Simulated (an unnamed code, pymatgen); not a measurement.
**What does Sc3AlSn look like in a diffractometer?**

```cif
data_sample
_cell_length_a 5.02059
_cell_length_b 5.02059
_cell_length_c 5.02059
_cell_angle_alpha 90.0000
_cell_angle_beta 90.0000
_cell_angle_gamma 90.0000
_space_group_name_H-M_alt 'Pm-3m'
_space_group_IT_number 221
loop_
_space_group_symop_operation_xyz
  'x,y,z'
  '-x,-y,-z'
  '-y,x,z'
  'y,-x,-z'
  '-x,-y,z'
  'x,y,-z'
  'y,-x,z'
  '-y,x,-z'
  'x,-y,-z'
  '-x,y,z'
  '-y,-x,-z'
  'y,x,z'
  '-x,y,-z'
  'x,-y,z'
  'y,x,-z'
  '-y,-x,z'
  'z,x,y'
  '-z,-x,-y'
  'z,-y,x'
  '-z,y,-x'
  'z,-x,-y'
  '-z,x,y'
  'z,y,-x'
  '-z,-y,x'
  '-z,x,-y'
  'z,-x,y'
  '-z,-y,-x'
  'z,y,x'
  '-z,-x,y'
  'z,x,-y'
  '-z,y,x'
  'z,-y,-x'
  'y,z,x'
  '-y,-z,-x'
  'x,z,-y'
  '-x,-z,y'
  '-y,z,-x'
  'y,-z,x'
  '-x,z,y'
  'x,-z,-y'
  '-y,-z,x'
  'y,z,-x'
  '-x,-z,-y'
  'x,z,y'
  'y,-z,-x'
  '-y,z,x'
  'x,-z,y'
  '-x,z,-y'
loop_
_atom_site_label
_atom_site_type_symbol
_atom_site_fract_x
_atom_site_fract_y
_atom_site_fract_z
_atom_site_occupancy
  Sn1 Sn 0.000000 0.000000 0.000000 1
  Sc1 Sc 0.500000 0.500000 0.000000 1
  Al1 Al 0.500000 0.500000 0.500000 1
```

A made-up structure: cell and coordinates come from a PBEsol relaxation of a made-up starting structure.

Give the powder pattern for neutrons of λ = 1.5402 Å, 2θ from 0° to 105° (lines of intensity 0.1 or more; isotropic B of 0.28 Å² (Sn), 0.4 Å² (Sc) and 0.39 Å² (Al)).

```
 2θ (°)   d (Å)      I       hkl
 17.647  5.0206   12.8       100
 25.057  3.5501    1.0       110
 30.814  2.8986  100.0       111
 35.730  2.5103   77.9       200
 40.118  2.2453   10.4       210
 44.138  2.0496    0.6       211
 51.424  1.7750   79.9       220
 54.796  1.6735    7.3  221, 300
 58.032  1.5876    0.4       310
 61.159  1.5138   86.2       311
 64.194  1.4493   36.6       222
 67.153  1.3925    4.2       320
 70.049  1.3418    0.6       321
 75.694  1.2551   21.4       400
 78.460  1.2177    6.6  410, 322
 81.200  1.1834    0.3  411, 330
 83.919  1.1518   54.4       331
 86.624  1.1226   72.2       420
 89.322  1.0956    5.6       421
 92.019  1.0704    0.2       332
 97.432  1.0248   64.4       422
100.160  1.0041    3.1  430, 500
102.912  0.9846    0.5  431, 510
```

The strongest lines are 111 at 30.81°, 311 at 61.16° and 220 at 51.42°. Calculated with pymatgen: kinematic powder neutron diffraction, constant wavelength, bound coherent scattering lengths of natural elements, Lorentz factor 1/(sin² θ cos θ), nuclear scattering alone.

Intensity goes as |F|² × multiplicity × Lorentz factor, with F = Σ b exp(−B s²) × Σ exp 2πi(hx + ky + lz) over the elements, s = sin θ/λ (b in fm):

| hkl | s (Å⁻¹) | Sn: b·T × phase sum | Sc: b·T × phase sum | Al: b·T × phase sum | abs F | m | L | I |
| --- | --- | --- | --- | --- | --- | --- | --- | --- |
| 111 | 0.172 | 6.17 × (1.00) | 12.14 × (3.00) | 3.41 × (-1.00) | 39.2 | 8 | 14.7 | 100.0 |
| 211 | 0.244 | 6.12 × (1.00) | 12.00 × (-1.00) | 3.37 × (1.00) | 2.5 | 24 | 7.6 | 0.6 |
| 320 | 0.359 | 6.00 × (1.00) | 11.67 × (-1.00) | 3.28 × (-1.00) | 8.9 | 24 | 3.9 | 4.2 |

For 111, |F| is 85 % of what all atoms in phase would give; for 211 it is 6 %.

Wall times of the underlying runs (Sc3AlSn), all on 4 threads of Arm Neoverse V2, shared host:

| program | run | level | atoms | k-mesh | cutoff | wall time |
| --- | --- | --- | --- | --- | --- | --- |
| pymatgen | neutron powder pattern | – | – | – | – | 1 s |
| unnamed code | cell relaxation | PBEsol | 5 | 6×6×6 | 420 eV | 5.8 s |

[Logs are printed without paths, hosts, clocks, repeated set-up lines and the standing remarks that a program may print on its own settings, such as how far it seeks lower states.]

[A formula made up here can match a known compound.]
